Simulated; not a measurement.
# Scatterers in a linear C chain, part 6 of 6

Wanted: T(E), conductance and thermopower of the chain with each of a few defects.

DFT PBE, plane waves, PAW; relaxation of a chain's period (the session's first sound run).

So far, conductance of the junction (G₀): step 5 (the open system, 17 atoms, spin none, defect C set into the chain) 2.00; step 8 (transmission, 18 atoms, spin collinear, defect NO placed at the side, top site) 0.850.

## Step 10: A varied input: output.transmission.reduced_basis = false

This step: DFT PBE, plane waves, PAW; transmission of a junction in a chain; changed: output.transmission.reduced_basis = false.

System of this step: linear C chain, C set into the chain. The cell holds 17 atoms: 17 C. Its edges and angles: a = 7.500 Å, b = 7.500 Å, c = 21.995 Å, α = 90.0°, β = 90.0°, γ = 90.0°. Regions: held atoms, 7 atoms (7 C); free atoms, 10 atoms (10 C). Vacuum lies along a and b. The structure's axis is c.

The atoms of the transmission run (C set into the chain) are kept and the input is varied, to see whether the result depends on it. The ELF is not written this time.

input.yaml reads:

```yaml
crystal:
  lattice:
    - [7.5, 0.0, 0.0]
    - [0.0, 7.5, 0.0]
    - [0.0, 0.0, 21.9946488107]
  atoms:
    - { symbol: C, position: [0.5, 0.5, 0.0] }
    - { symbol: C, position: [0.5, 0.5, 0.058310345] }
    - { symbol: C, position: [0.5, 0.5, 0.116620689] }
    - { symbol: C, position: [0.5, 0.5, 0.174931034] }
    - { symbol: C, position: [0.5, 0.5, 0.2341088763] }
    - { symbol: C, position: [0.5, 0.5, 0.2931479277] }
    - { symbol: C, position: [0.5, 0.5, 0.3522905721] }
    - { symbol: C, position: [0.5, 0.5, 0.4113399807] }
    - { symbol: C, position: [0.5, 0.5, 0.4704736981] }
    - { symbol: C, position: [0.5, 0.5, 0.588659941] }
    - { symbol: C, position: [0.5, 0.5, 0.6477095958] }
    - { symbol: C, position: [0.5, 0.5, 0.7068515641] }
    - { symbol: C, position: [0.5, 0.5, 0.7658900635] }
    - { symbol: C, position: [0.5, 0.5, 0.825068966] }
    - { symbol: C, position: [0.5, 0.5, 0.883379311] }
    - { symbol: C, position: [0.5, 0.5, 0.941689655] }
    - { symbol: C, position: [0.5, 0.5, 0.5295258852] }
kpoints:
  mp_grid: { grid: [1, 1, 6] }
scf:
  occupations: { method: fermi_dirac, width: 0.05 }
hamiltonian:
  xc: pbe
output:
  transmission:
    e_range: [-2, 2]
    de: 0.035
    kmesh: [1, 1]
    reduced_basis: false
    leads: [[15, 0]]
  dos: { projected: true, e_range: [-4, 3] }
  write_potential: true
  write_density: true
  volumetric_format: npy
```

The run is started by

```console
> dft run input.yaml --threads 4 --pin off --max-ram 8192MiB --backend cpu --events-out ev --progress --plain --runs-dir out
```

Numbers of over 12 decimals in the logs are rounded to 6 here.

Log:

```text
[...]
Crystal: 17 atoms, lattice volume = 1237.199 Å³
Basis set: ecut = 420 eV, 24209 PW (Γ)
Bands: 51, of which v1, the nominal top of the filled ones, is band 34 counted from 1 (33 counted from 0)
Symmetry: 16 space group operations
[...]
k-points: 4 of 6
[...]
SCF iter   1: F=—  HF=-4249.210002 eV  |F-HF|=—  |Δ(HF+E_count)|=         —  Δρ=2.94e-3  dr2=4.36e-2  ethr=1.77e-3  ⟨swp⟩=8.2  Hψ=931  notcnv=0  defer=36
[...]
SCF iter   6: F=-4249.228394 eV  HF=-4249.228394 eV  |F-HF|=8.19e-8  |Δ(HF+E_count)|=   2.97e-7  Δρ=1.95e-6  dr2=3.34e-8  ethr=1.47e-10  ⟨swp⟩=48.5  Hψ=1666  notcnv=0
SCF 1 converged in 6 iterations: F = -4249.228394 eV  dr2 = 3.34e-8
[...]
transmission: 6 of 31 steps passed
transmission: 10 of 31 steps passed
[...]
transmission: 31 of 31 steps passed
[...]
SCF converged after 6 iterations
Free energy (F): -4249.228394 eV
[...]
Internal energy: -4249.216354 eV  (E = F + TS)
E sigma→0 (E₀):  -4249.222374 eV
Entropy (-TS):   -0.012040 eV (-0.708 meV/atom)
Fermi energy:    -3.846688 eV
[...]
--- Band table (eV) ---
  k-point 0: bands = [... 30 lower, -6.4364, -4.4432, -4.4432, -4.4220, -4.4220, -1.9261, -1.9261, -1.8988, ... 13 higher]
  k-point 1: bands = [... 30 lower, -6.1426, -4.8044, -4.8044, -4.0466, -4.0466, -2.3655, -2.3655, -1.4474, ... 13 higher]
  k-point 2: bands = [... 30 lower, -5.8307, -5.1611, -5.1611, -3.6468, -3.6468, -2.8055, -2.8055, -0.9716, ... 13 higher]
  k-point 3: bands = [... 30 lower, -5.5143, -5.4924, -5.4924, -3.2443, -3.2443, -3.2213, -3.2213, -0.4890, ... 13 higher]
--- Transmission ---
  basis      : 497 plane waves across, 31 finite elements along
  points     : 1, standing for a mesh of 1 x 1
[...]
filled         : 2.0 meV under the level at which it is neutral
    channels       : 2.000000e0 a spin
[...]
junction   : crystal 0 to crystal 0, 0.11 to 20.82 Å
    transmission   : 1.995831e0 a spin
    conductance    : 2.7492e14 S/m² at 300 K (2.7492e14 on every other energy)
[...]
resistance     : 7.5439e-6 Ω µm² beyond half of each lead's own
```

Elapsed: 4.7 min, on 4 threads of Arm Neoverse V1, shared host; peak memory 3 GiB; 18 min of CPU time.

This step gave:

```
energy at zero smearing        : -4249.2224 eV
step of the lead's Hamiltonian : 3.3 meV
conductance of the junction    : 1.996 G₀
```

The transmission, one spin by energy, zero at the Fermi level:

energy (eV), transmission, one spin and a bar from the least value:
```
    -2.00       2.00 ##############
    -1.90       2.00 ############
    -1.79       2.00 ###########
    -1.69       2.00 #############
    -1.58       2.00 ###############
    -1.48       2.00 ###################
    -1.37       2.00 #######################
    -1.23       2.00 ###########################
    -1.12       2.00 #############################
    -1.02       2.00 ##############################
    -0.92       2.00 #############################
    -0.81       2.00 ###########################
    -0.70       2.00 #######################
    -0.60       2.00 ##################
    -0.49       2.00 #############
    -0.39       2.00 #########
    -0.28       2.00 #####
    -0.18       2.00 ##
    -0.07       2.00 
    -0.01       2.00 
     0.07       2.00 
     0.17       2.00 ##
     0.28       2.00 #####
     0.38       2.00 #########
     0.48       2.00 #############
     0.59       2.00 #################
     0.69       2.00 #####################
     0.80       2.00 #########################
     0.91       2.00 ############################
     1.01       2.00 #############################
     1.11       2.00 ##############################
     1.15       2.00 ##############################
     1.22       2.00 ##############################
     1.36       2.00 ############################
     1.47       2.00 ##########################
     1.57       2.00 #######################
     1.68       2.00 #####################
     1.78       2.00 ###################
     1.89       2.00 #################
     1.99       2.00 ###############
```

The open channels of the lead, one spin stays at 2 for energy from -2 to 1.99 eV.

It took 4.7 min against 19 s for the run it varies, and the conductance is 2.00 G₀ against 2.00 G₀.

The transmission at the energy nearest the Fermi level, one spin, channels at the energy nearest the Fermi level, one spin, step of the lead's Hamiltonian and conductance of the junction stay within 0.2 % plus 0.001 of the run it varies.

## Step 11: What came out

```json
{
  "conductance of the perfect wire": "2.00 G₀",
  "conductance, C set into the chain": "2.00 G₀",
  "thermopower, C set into the chain": "-6.7e-4 μV/K",
  "conductance, NO placed at the side, top site": "0.850 G₀",
  "thermopower, NO placed at the side, top site": "5.71 μV/K"
}
```

In words: The lowest conductance comes with NO placed at the side, top site (0.850 G₀) and the highest with C set into the chain (2.00 G₀). With C set into the chain, 100 % of the conductance of that run's own lead (2.00 G₀) is left, so it scatters little at the Fermi level. With NO placed at the side, top site, 43 % of the conductance of that run's own lead (2.00 G₀) is left. Transport is coherent and elastic here: the atoms are frozen, so scattering by vibrations plays no part. Adsorbates are named by the site where they were placed; the distances after each relaxation show where they ended. The free region is short: held atoms still bear up to 1.1 eV/Å after a relaxation. No search over magnetic orders was made; another may lie lower. In 1 run the program finds the step of the lead's Hamiltonian too large, so longer leads may change the transmission. One term of the program's error estimate for a conductance, of a junction or of the perfect wire, reaches 11 % in this session. The adsorbed N moved by 0.9 Å in the relaxation, so the site named is where it was put. The program marked the mesh across the current as unconverged: one point across may be too few, as where atoms come near their images or a face has no vacuum. The lead's cell of one atom keeps the chain straight and evenly spaced; a zigzag or dimerised form may lie lower.

[Logs are printed without paths, hosts, clocks, repeated set-up lines and the standing remarks that a program may print on its own settings, such as how far it seeks lower states.]

[Hosts, paths, dates, database ids (printed as entryN), source tags and the programs' standing remarks are cut or masked in the printed files.]
